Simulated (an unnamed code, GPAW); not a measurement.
# A 8-layer slab of Ba(111) in an electric field

Wanted: the out-of-plane polarisability of a 8-layer slab of Ba(111).

Program: GPAW 26.7.0 and the unnamed code. Level of theory: unnamed-code plane waves; slab in vacuum with a dipole correction, relaxation; PAW set soft_1, in the first sound run; inputs show where later runs differ. Results are calculated unless marked as measured.

## (1) Set-up

The cell holds 8 atoms: 8 Ba. Its edges and angles: a = 7.099 Å, b = 7.099 Å, c = 28.144 Å, α = 90.0°, β = 90.0°, γ = 60.0°. Vacuum lies along c.

## (2) Relaxing the atoms

The atoms are relaxed first, since the surface dipole, and with it the work function, follows the positions of the outer layers. The lowest 4 atoms are held at bulk positions and keep their forces.

The input, input.yaml:

```yaml
crystal:
  lattice:
    - [7.0993520831, 0.0, 0.0]
    - [3.5496760416, 6.1482192544, 0.0]
    - [0.0, 0.0, 28.1440442297]
  atoms:
    - { symbol: Ba, position: [0.6666666667, 0.6666666667, 0.3197834656] }
    - { symbol: Ba, position: [0.0, 0.0, 0.371273904] }
    - { symbol: Ba, position: [0.3333333333, 0.3333333333, 0.4227643424] }
    - { symbol: Ba, position: [0.6666666667, 0.6666666667, 0.4742547808] }
    - { symbol: Ba, position: [0.0, 0.0, 0.5257452192] }
    - { symbol: Ba, position: [0.3333333333, 0.3333333333, 0.5772356576] }
    - { symbol: Ba, position: [0.6666666667, 0.6666666667, 0.628726096] }
    - { symbol: Ba, position: [0.0, 0.0, 0.6802165344] }
kpoints:
  mp_grid: { grid: [5, 5, 1] }
hamiltonian:
  xc: pbe
  pseudopotentials: { kind: paw, paw: { folder: soft_1 } }
scf:
  occupations: { method: fermi_dirac, width: 0.1 }
efield:
  axis: 3
  dipole_correction: true
  ramp_width: 0.05
relax:
  f_tol: 0.02
  max_steps: 60
  constraints: [{ sites: [0, 1, 2, 3] }]
output:
  write_potential: true
  write_density: true
  volumetric_format: npy
```

On the command line:

```console
dft run input.yaml --threads 4 --pin off --max-ram 8192MiB --backend cpu --events-out ev --progress --plain --runs-dir out
```

Numbers of over 12 decimals in the logs are rounded to 6 here.

Log:

```text
Engine: dft, aarch64-unknown-linux-gnu
Pseudopotentials: kind: paw
Pseudopotential: Ba, paw, valence charge 10, recommended cutoff 420 eV (normal), soft_1/Ba.paw
Functional definition: PBE
  parameter kappa = 0.804
  parameter beta = 0.066725
  exchange = pbe_x(kappa = kappa, mu = beta*pi^2/3)
  correlation = pbe_c(beta = beta)
Crystal: 8 atoms, lattice volume = 1228.442 Å³
Basis set: ecut = 420 eV, 24041 PW (Γ), exchange–correlation on 96×96×384 points (8 copies of the dense FFT grid, shifted against one another)
Bands: 48, of which v1, the nominal top of the filled ones, is band 40 counted from 1 (39 counted from 0)
Symmetry: 6 space group operations
k-points: 5 of 25 (time reversal used)
Non-local potential: Ba, projectors of the file, l = 0: 3, l = 1: 2, l = 2: 2, l = 3: 2
PAW form: soft (Blöchl's): semilocal exchange-correlation on the pseudo side does not see the compensation charge
PAW one-centre angular grid: Ba, 194 points (default); XC on 64 Gauss nodes
Initial density: superposition of atomic densities (neutral atoms: chi_scale 0, normalization atom)
Initial wavefunctions: pseudopotential atomic-orbital guess
Functional: x = pbe(κ = 0.804, μ = 0.219515), c = pbe(β = 0.066725)
SCF iter   1: F=—  HF=-47597.953512 eV  |F-HF|=—  |Δ(HF+E_count)|=         —  Δρ=7.80e-3  dr2=2.71e1  ethr=3.10e-3  p=0.000 e·Å  D=1.26e-14 V/Å  ΔV_dip=-0.00 eV  dr2_dipole=1.08e-9  V_vac-E_F(+/−)=4.65/4.65 eV  ⟨swp⟩=15.4  Hψ=3664  notcnv=0
efield: sawtooth ramp at fractional position 0.9750 (placed from the atoms, in the widest stretch of the axis that holds none; the zero of the levels goes with the place), width 0.0500; the density the first Hamiltonian is built on has a dipole p = 0.000 e·Å; the dipole correction subtracts the counter field D = 1.26e-14 V/Å, which shifts the + side's vacuum level by -0.00 eV against the − side's; the planar-averaged density in the ramp window peaks in size at 3.2e-8 e/Å³
automatic band count: the SCF goes on with 56 bands, as 48 were too few: the levels above may hold too much charge
preconditioner: auto → LDOS  [metal: Δε(μ)=0.038 eV  Ē_g=1.702 eV  σ=0.100 eV  W_gap=0.09  n_scr=92 (ndim 8)  ℏωp=4.2 eV  f_vac=0.473  D(μ)=9.76/eV (n_scr^D=40)  β→1.0]
SCF iter   2: F=—  HF=-47597.843122 eV  |F-HF|=—  |Δ(HF+E_count)|=   1.10e-1  Δρ=9.53e-3  dr2=5.05e1  ethr=3.10e-3  p=0.000 e·Å  D=7.30e-7 V/Å  ΔV_dip=-0.00 eV  dr2_dipole=1.24e-5  V_vac-E_F(+/−)=1.04/1.04 eV  ⟨swp⟩=11.2  Hψ=1480  notcnv=0
SCF iter   3: F=—  HF=-47595.605440 eV  |F-HF|=—  |Δ(HF+E_count)|=    2.24e0  Δρ=1.94e-3  dr2=6.17e-1  ethr=3.10e-3  p=-0.000 e·Å  D=-4.97e-6 V/Å  ΔV_dip=0.00 eV  dr2_dipole=5.46e-10  V_vac-E_F(+/−)=2.45/2.45 eV  ⟨swp⟩=7.6  Hψ=897  notcnv=1
SCF iter   4: F=—  HF=-47595.582615 eV  |F-HF|=—  |Δ(HF+E_count)|=   2.28e-2  Δρ=6.11e-4  dr2=7.30e-2  ethr=7.72e-4  p=0.000 e·Å  D=6.64e-5 V/Å  ΔV_dip=-0.00 eV  dr2_dipole=1.08e-8  V_vac-E_F(+/−)=2.35/2.35 eV  ⟨swp⟩=3.0  Hψ=335  notcnv=0
SCF iter   5: F=—  HF=-47595.587400 eV  |F-HF|=—  |Δ(HF+E_count)|=   4.78e-3  Δρ=2.70e-4  dr2=1.17e-2  ethr=9.13e-5  p=0.000 e·Å  D=3.72e-5 V/Å  ΔV_dip=-0.00 eV  dr2_dipole=1.09e-7  V_vac-E_F(+/−)=2.43/2.43 eV  ⟨swp⟩=2.6  Hψ=379  notcnv=0
SCF iter   6: F=—  HF=-47595.587763 eV  |F-HF|=—  |Δ(HF+E_count)|=   3.63e-4  Δρ=7.86e-5  dr2=9.99e-4  ethr=1.47e-5  p=0.000 e·Å  D=5.00e-6 V/Å  ΔV_dip=-0.00 eV  dr2_dipole=8.65e-9  V_vac-E_F(+/−)=2.39/2.39 eV  ⟨swp⟩=2.6  Hψ=383  notcnv=0
SCF iter   7: F=—  HF=-47595.588145 eV  |F-HF|=—  |Δ(HF+E_count)|=   3.82e-4  Δρ=3.93e-5  dr2=6.16e-4  ethr=1.25e-6  p=0.000 e·Å  D=5.81e-6 V/Å  ΔV_dip=-0.00 eV  dr2_dipole=1.52e-9  V_vac-E_F(+/−)=2.39/2.39 eV  ⟨swp⟩=2.8  Hψ=334  notcnv=0
SCF iter   8: F=—  HF=-47595.588124 eV  |F-HF|=—  |Δ(HF+E_count)|=   2.13e-5  Δρ=1.57e-5  dr2=9.56e-5  ethr=7.70e-7  p=0.000 e·Å  D=3.44e-6 V/Å  ΔV_dip=-0.00 eV  dr2_dipole=1.53e-10  V_vac-E_F(+/−)=2.39/2.39 eV  ⟨swp⟩=1.0  Hψ=280  notcnv=0
SCF iter   9: F=—  HF=-47595.588120 eV  |F-HF|=—  |Δ(HF+E_count)|=   3.49e-6  Δρ=9.82e-6  dr2=4.88e-5  ethr=1.20e-7  p=0.000 e·Å  D=1.88e-6 V/Å  ΔV_dip=-0.00 eV  dr2_dipole=4.09e-11  V_vac-E_F(+/−)=2.39/2.39 eV  ⟨swp⟩=2.0  Hψ=310  notcnv=0
SCF iter  10: F=-47595.588115 eV  HF=-47595.588117 eV  |F-HF|=2.34e-6  |Δ(HF+E_count)|=   3.46e-6  Δρ=3.17e-6  dr2=3.27e-6  ethr=1.25e-8  p=0.000 e·Å  D=5.70e-7 V/Å  ΔV_dip=-0.00 eV  dr2_dipole=1.86e-11  V_vac-E_F(+/−)=2.40/2.40 eV  ⟨swp⟩=12.6  Hψ=2896  notcnv=0
SCF 1 converged in 10 iterations: F = -47595.588115 eV  dr2 = 3.27e-6
  greatest PAW one-centre occupation: 0.960 electrons in one spin orbital (limit 2), on the Ba atom at site 7 (counted from 0), in its partial waves of l = 0
relax step   1: F+E_penalty+E_count = -47595.58811467 eV  Δ(F+E_penalty+E_count) = +0.000e0 eV  max|allowed force component| = 2.179e-1 eV/Å  Δτ_max = 0.0000 Å  (10 SCF iters, dr2 threshold 1.00e-5 eV, accepted)
Bands: 56, of which v1, the nominal top of the filled ones, is band 40 counted from 1 (39 counted from 0)
Initial density: handed on by an earlier stage of this run
Initial wavefunctions: those handed on with the density
iter 1 solved again at ethr=2.08e-5 eV; its pass at ethr=3.10e-3 eV (dr2=1.66e-2 eV) is discarded
SCF iter   1: F=—  HF=-47595.613667 eV  |F-HF|=—  |Δ(HF+E_count)|=         —  Δρ=4.33e-4  dr2=4.44e-2  ethr=2.08e-5  p=0.000 e·Å  D=5.83e-7 V/Å  ΔV_dip=-0.00 eV  dr2_dipole=1.18e-2  V_vac-E_F(+/−)=2.40/2.40 eV  ⟨swp⟩=2.0  Hψ=868  notcnv=0
efield: sawtooth ramp at fractional position 0.9750 (handed on by an earlier solve), width 0.0500; the density the first Hamiltonian is built on has a dipole p = 0.000 e·Å; the dipole correction subtracts the counter field D = 5.83e-7 V/Å, which shifts the + side's vacuum level by -0.00 eV against the − side's; the planar-averaged density in the ramp window peaks in size at 6.2e-7 e/Å³
eigensolver tolerance schedule calibrated: the retry pair's looser diagonalisation under-reported the residual by θ = 0.63 (0.29/decade); ethr = c·dr2/N_el runs at the constant in force after the calibration composes with the one it found (an armed cap, an earlier calibration), c = 1.2e-2
preconditioner: auto → LDOS  [metal: Δε(μ)=0.063 eV  Ē_g=1.468 eV  σ=0.100 eV  W_gap=0.15  n_scr=92 (ndim 8)  ℏωp=4.2 eV  f_vac=0.488  D(μ)=14.04/eV (n_scr^D=66)  β→1.0]
SCF iter   2: F=—  HF=-47595.611922 eV  |F-HF|=—  |Δ(HF+E_count)|=   1.74e-3  Δρ=1.03e-4  dr2=1.31e-3  ethr=6.70e-6  p=0.001 e·Å  D=1.43e-4 V/Å  ΔV_dip=-0.00 eV  dr2_dipole=2.85e-4  V_vac-E_F(+/−)=2.40/2.40 eV  ⟨swp⟩=2.0  Hψ=326  notcnv=0
[...]
SCF iter   3: F=—  HF=-47595.633698 eV  |F-HF|=—  |Δ(HF+E_count)|=   7.95e-4  Δρ=7.95e-5  dr2=2.36e-4  ethr=2.62e-6  p=0.003 e·Å  D=4.78e-4 V/Å  ΔV_dip=-0.01 eV  dr2_dipole=2.43e-6  V_vac-E_F(+/−)=2.38/2.40 eV  ⟨swp⟩=2.0  Hψ=442  notcnv=0
SCF iter   4: F=—  HF=-47595.634013 eV  |F-HF|=—  |Δ(HF+E_count)|=   3.16e-4  Δρ=3.35e-5  dr2=6.30e-5  ethr=2.95e-7  p=0.003 e·Å  D=4.93e-4 V/Å  ΔV_dip=-0.01 eV  dr2_dipole=5.58e-7  V_vac-E_F(+/−)=2.38/2.40 eV  ⟨swp⟩=2.0  Hψ=498  notcnv=0
SCF iter   5: F=—  HF=-47595.634017 eV  |F-HF|=—  |Δ(HF+E_count)|=   3.57e-6  Δρ=1.70e-5  dr2=1.28e-5  ethr=7.88e-8  p=0.003 e·Å  D=4.33e-4 V/Å  ΔV_dip=-0.01 eV  dr2_dipole=1.79e-6  V_vac-E_F(+/−)=2.38/2.40 eV  ⟨swp⟩=2.0  Hψ=443  notcnv=0
SCF iter   6: F=-47595.634017 eV  HF=-47595.634018 eV  |F-HF|=8.15e-7  |Δ(HF+E_count)|=   1.08e-6  Δρ=4.00e-6  dr2=1.33e-6  ethr=1.78e-9  p=0.003 e·Å  D=4.48e-4 V/Å  ΔV_dip=-0.01 eV  dr2_dipole=4.23e-8  V_vac-E_F(+/−)=2.38/2.40 eV  ⟨swp⟩=11.6  Hψ=2770  notcnv=0
SCF 3 converged in 6 iterations: F = -47595.634017 eV  dr2 = 1.33e-6
relax step   3: F+E_penalty+E_count = -47595.63401709 eV  Δ(F+E_penalty+E_count) = -2.170e-2 eV  max|allowed force component| = 1.221e-2 eV/Å  Δτ_max = 0.1483 Å  (6 SCF iters, dr2 threshold 1.42e-6 eV, accepted)
[...]
relax step   4: F+E_penalty+E_count = -47595.63401784 eV  Δ(F+E_penalty+E_count) = -7.515e-7 eV  max|allowed force component| = 1.234e-2 eV/Å  Δτ_max = 0.0000 Å  (3 SCF iters, accepted)
SCF iter   1: F=—  HF=-47595.634872 eV  |F-HF|=—  |Δ(HF+E_count)|=         —  Δρ=2.72e-4  dr2=1.85e-2  ethr=9.09e-5  p=0.003 e·Å  D=4.52e-4 V/Å  ΔV_dip=-0.01 eV  dr2_dipole=4.91e-4  V_vac-E_F(+/−)=2.38/2.39 eV  ⟨swp⟩=3.0  Hψ=560  notcnv=0
efield: sawtooth ramp at fractional position 0.9750 (handed on by an earlier solve), width 0.0500; the density the first Hamiltonian is built on has a dipole p = 0.003 e·Å; the dipole correction subtracts the counter field D = 4.52e-4 V/Å, which shifts the + side's vacuum level by -0.01 eV against the − side's; the planar-averaged density in the ramp window peaks in size at 6.5e-7 e/Å³
preconditioner: auto → LDOS  [metal: Δε(μ)=0.072 eV  Ē_g=1.472 eV  σ=0.100 eV  W_gap=0.18  n_scr=92 (ndim 8)  ℏωp=4.2 eV  f_vac=0.487  D(μ)=13.88/eV (n_scr^D=66)  β→1.0]
SCF iter   2: F=—  HF=-47595.634001 eV  |F-HF|=—  |Δ(HF+E_count)|=   8.71e-4  Δρ=8.92e-5  dr2=2.79e-3  ethr=2.31e-5  p=0.001 e·Å  D=1.73e-4 V/Å  ΔV_dip=-0.00 eV  dr2_dipole=9.98e-4  V_vac-E_F(+/−)=2.40/2.40 eV  ⟨swp⟩=1.0  Hψ=325  notcnv=0
SCF iter   3: F=—  HF=-47595.634033 eV  |F-HF|=—  |Δ(HF+E_count)|=   3.23e-5  Δρ=3.02e-5  dr2=5.53e-5  ethr=3.49e-6  p=0.002 e·Å  D=2.91e-4 V/Å  ΔV_dip=-0.01 eV  dr2_dipole=8.40e-6  V_vac-E_F(+/−)=2.39/2.40 eV  ⟨swp⟩=1.0  Hψ=280  notcnv=0
SCF iter   4: F=—  HF=-47595.634356 eV  |F-HF|=—  |Δ(HF+E_count)|=   3.23e-4  Δρ=1.74e-5  dr2=1.30e-5  ethr=6.91e-8  p=0.003 e·Å  D=4.14e-4 V/Å  ΔV_dip=-0.01 eV  dr2_dipole=5.23e-7  V_vac-E_F(+/−)=2.38/2.40 eV  ⟨swp⟩=2.4  Hψ=438  notcnv=0
SCF iter   5: F=—  HF=-47595.634356 eV  |F-HF|=—  |Δ(HF+E_count)|=   7.36e-7  Δρ=5.16e-6  dr2=1.31e-6  ethr=1.63e-8  p=0.003 e·Å  D=4.51e-4 V/Å  ΔV_dip=-0.01 eV  dr2_dipole=4.29e-10  V_vac-E_F(+/−)=2.38/2.40 eV  ⟨swp⟩=2.0  Hψ=428  notcnv=0
SCF iter   6: F=—  HF=-47595.634356 eV  |F-HF|=—  |Δ(HF+E_count)|=   1.99e-7  Δρ=1.93e-6  dr2=1.99e-7  ethr=1.64e-9  p=0.003 e·Å  D=4.73e-4 V/Å  ΔV_dip=-0.01 eV  dr2_dipole=2.40e-10  V_vac-E_F(+/−)=2.38/2.40 eV  ⟨swp⟩=2.4  Hψ=490  notcnv=0
SCF iter   7: F=-47595.634356 eV  HF=-47595.634356 eV  |F-HF|=1.34e-8  |Δ(HF+E_count)|=   1.26e-8  Δρ=6.27e-7  dr2=1.83e-8  ethr=1.25e-10  p=0.003 e·Å  D=4.81e-4 V/Å  ΔV_dip=-0.01 eV  dr2_dipole=6.87e-10  V_vac-E_F(+/−)=2.38/2.40 eV  ⟨swp⟩=10.8  Hψ=2123  notcnv=0
SCF 5 converged in 7 iterations: F = -47595.634356 eV  dr2 = 1.83e-8
  greatest PAW one-centre occupation: 0.960 electrons in one spin orbital (limit 2), on the Ba atom at site 0 (counted from 0), in its partial waves of l = 0
relax step   5: F+E_penalty+E_count = -47595.63435593 eV  Δ(F+E_penalty+E_count) = -3.381e-4 eV  max|allowed force component| = 4.648e-3 eV/Å  Δτ_max = 0.0303 Å  (7 SCF iters, accepted)
NSCF: frozen V_eff on 5 k-points
the band table was solved once a step of the walk had ended and its energy, with any forces and stress, was formed, with the checks that follow a solve (1329 applications of the Hamiltonian). They found nothing against the state; the energy, forces and stress were not computed again (output.eigenvalues in the input reference)
WARN: The output density's exchange-correlation potential varies sharply where the density is thin. Do not read a vacuum level from v_tot or v_xc, or from such a field of the output density. On a cell that repeats whose density bears no net charge and no dipole along the vacuum's axis use v_es (v_loc + v_h of the components); under efield.dipole_correction with no amplitude use v_es + v_field, which holds any externa [...]
SCF converged after 7 iterations
Free energy (F): -47595.634356 eV
Harris-Foulkes:  -47595.634356 eV  (|F-HF|=1.34e-8)
Internal energy: -47595.165225 eV  (E = F + TS)
E sigma→0 (E₀):  -47595.399790 eV
Entropy (-TS):   -0.469131 eV (-58.641 meV/atom)
Fermi energy:    1.077020 eV
Dipole field:    D = 0.000467 V/Å  (p = 0.003169 e·Å, saw-weighted, corrected)
Work function:   Φ+ = 2.3833 eV   Φ− = 2.3964 eV
Levels:          The Fermi level and band energies are counted from a zero that moves with the ramp; work functions are not
--- Per-component energies (eV) ---
  E_band       = -1077.044958
  E_kinetic    = 1251.849174
  E_local      = -24788.810499  (includes V_loc(G=0)·N_el)
  E_nonlocal   = 745.543766
  E_hartree    = 11524.436581
  E_xc         = -1565.542553
  E_vxc        = -998.671835  (∫ρ·V_xc dr)
  E_paw        = -41563.030185  (= ΣΔE_a)
  E_vpaw       = -335.831579  (= ΣTr[D̂ρ^β])
  E_aug_tail   = -0.000016  (compensation charges beyond the density's cutoff)
  E_efield     = 0.000001  (sawtooth field / dipole correction)
  E_vefield    = -0.000834  (∫n·V_field dr)
  E_ewald      = 6800.388507
  E_smearing   = -0.469131  (= −TS)
  E_closure    = -0.000000  (closes the sum)
  Σ components = -47595.634356   (vs F -47595.634356, Δ=0.00e0)
--- Forces (eV/Å), atoms counted from 1 ---
  atom   1  Ba    -0.00000000     0.00000000     0.04073805
  atom   2  Ba    -0.00000000     0.00000000     0.24178401
  atom   3  Ba     0.00000000    -0.00000000    -0.11337457
  atom   4  Ba     0.00000000    -0.00000000    -0.16288396
  atom   5  Ba    -0.00000000     0.00000000     0.00312950
  atom   6  Ba    -0.00000000     0.00000000    -0.00396504
  atom   7  Ba     0.00000000    -0.00000000    -0.00464797
  atom   8  Ba     0.00000000    -0.00000000    -0.00076152
  max |Σ_I F_I| component: 1.85e-5 eV/Å
--- Band table (eV; the first three rows and the last of 5) ---
  k-point 0: bands = [... 36 lower, 0.7103, 0.9494, 1.0970, 1.0970, 1.2978, 1.3921, 1.4653, 1.4653, ... 12 higher]
  k-point 1: bands = [... 36 lower, 0.7860, 0.8459, 0.8537, 1.0046, 1.2144, 1.2646, 1.3136, 1.4953, ... 12 higher]
  k-point 2: bands = [... 36 lower, 0.4639, 0.6043, 0.8570, 1.0286, 1.1927, 1.3173, 1.4594, 1.4924, ... 12 higher]
  k-point 4: bands = [... 36 lower, 0.3376, 0.5794, 0.7869, 0.8523, 1.1849, 1.3236, 1.5372, 1.5541, ... 12 higher]
--- Relaxed structure (5 steps of the walk, 5 accepted, 0 SCFs on fresh bases) ---
  F+E_penalty+E_count = -47595.63435593 eV   max|allowed force component| = 4.648e-3 eV/Å
  atoms:
    - { symbol: Ba, position: [0.666667, 0.666667, 0.3197834656] }
    - { symbol: Ba, position: [0.0, 0.0, 0.371273904] }
    - { symbol: Ba, position: [0.333333, 0.333333, 0.4227643424] }
    - { symbol: Ba, position: [0.666667, 0.666667, 0.4742547808] }
    - { symbol: Ba, position: [0, 0, 0.529019] }
    - { symbol: Ba, position: [0.333333, 0.333333, 0.585064] }
    - { symbol: Ba, position: [0.666667, 0.666667, 0.622383] }
    - { symbol: Ba, position: [0, 0, 0.681817] }
```

Wall time 54 s (4 threads of Arm Neoverse V1, shared host); peak memory 1.7 GiB.

Step by step:

```csv
step,energy less that of the first step (eV),largest force component (eV/Å)
1,0.0000,0.2179
2,-0.0242,0.1508
3,-0.0459,0.0122
4,-0.0459,0.0123
5,-0.0462,0.0046
```

The run keeps the 6 symmetry operations that it works with, so distortions that break them were not tested.

The atoms that moved most (Å):

```csv
atom,dx,dy,dz,length
Ba6,0.000,0.000,0.220,0.220
Ba7,0.000,0.000,-0.179,0.179
Ba5,0.000,0.000,0.092,0.092
Ba8,0.000,0.000,0.045,0.045
```

The relaxed structure:

```cif
data_structure
_symmetry_space_group_name_H-M 'P 1'
_symmetry_Int_Tables_number 1
_cell_length_a 7.0994
_cell_length_b 7.0994
_cell_length_c 28.1440
_cell_angle_alpha 90.000
_cell_angle_beta 90.000
_cell_angle_gamma 60.000
_cell_volume 1228.44
loop_
_atom_site_label
_atom_site_type_symbol
_atom_site_fract_x
_atom_site_fract_y
_atom_site_fract_z
_atom_site_occupancy
Ba1 Ba 0.66667 0.66667 0.31978 1
Ba2 Ba 0.00000 0.00000 0.37127 1
Ba3 Ba 0.33333 0.33333 0.42276 1
Ba4 Ba 0.66667 0.66667 0.47425 1
Ba5 Ba 0.00000 0.00000 0.52902 1
Ba6 Ba 0.33333 0.33333 0.58506 1
Ba7 Ba 0.66667 0.66667 0.62238 1
Ba8 Ba 0.00000 0.00000 0.68182 1
```

Numbers from this step:

```
free energy             : -47595.6344 eV
smearing term TS        : 0.4691 eV
gap by band count       : 0.01687 eV
symmetry operations     : 6
upper work function     : 2.383 eV
lower work function     : 2.396 eV
dipole along the normal : 0.003169 e·Å
dipole field            : 4.67e-4 V/Å
vacuum level above      : 3.460 eV
vacuum level below      : 3.473 eV
```

The electrostatic potential energy of an electron (with the applied field's), less the Fermi level, planar mean oscillates, so the rows of the table below give means over windows of 1.54 Å about each position, cut where the curve ends. Its maxima inside the range that stand out by 2 % of the span (Å: eV): 9.7: -3.21, 11.1: -2.98, 12.6: -2.96, 14.1: -2.48, 15.7: -2.44, 18.3: -2.26. Its minima: 9.1: -3.51, 10.4: -3.74, 11.9: -3.55, 13.3: -3.52, 15.0: -3.29, 17.0: -4.91, 19.1: -3.22.

Electrostatic potential energy of an electron (with the applied field's), less the Fermi level, planar mean against z; means over each step:

z (Å), electrostatic potential energy of an electron (with the applied field's), less the Fermi level, planar mean (eV) and a bar from the least value:
```
     0.77       2.40 ##############################
     2.31       2.40 ##############################
     3.85       2.39 ##############################
     5.39       2.36 ##############################
     6.93       1.99 ############################
     8.47      -1.43 ###########
    10.01      -3.45 #
    11.55      -3.26 ##
    13.09      -3.18 ##
    14.63      -2.89 ####
    16.17      -3.53 #
    17.71      -3.66 
    19.25      -2.35 #######
    20.79       1.53 ##########################
    22.33       2.31 ##############################
    23.87       2.38 ##############################
    25.41       2.38 ##############################
    26.95       2.38 ##############################
```

The valence density, planar mean oscillates, so the rows of the table below give means over windows of 1.47 Å about each position, cut where the curve ends. Its maxima inside the range that stand out by 2 % of the span (Å: e/Å³): 9.8: 0.163, 11.1: 0.169, 12.6: 0.167, 14.1: 0.154, 17.0: 0.218. Its minima: 10.4: 0.149, 11.9: 0.150, 13.5: 0.146, 15.0: 0.145.

Table of valence density, planar mean by z; means over each step:

z (Å), valence density, planar mean (e/Å³) and a bar:
```
     2.21      0.000 
     3.68      0.000 
     5.15      0.000 
     6.62      0.003 #
     8.09      0.063 ##########
     9.55      0.150 ########################
    11.03      0.159 #########################
    12.50      0.157 #########################
    13.97      0.150 ########################
    15.44      0.150 ########################
    16.91      0.187 ##############################
    18.38      0.139 ######################
    19.85      0.083 #############
    21.32      0.005 #
    22.79      0.000 
    24.26      0.000 
    25.73      0.000
```

The relaxation lowered the energy of the cell by 0.0462 eV.

(Continued in part 2 of 2.)

[Logs are printed without paths, hosts, clocks, repeated set-up lines and the standing remarks that a program may print on its own settings, such as how far it seeks lower states.]

[Hosts, paths, dates, database ids (printed as entryN), source tags and the programs' standing remarks are cut or masked in the printed files.]
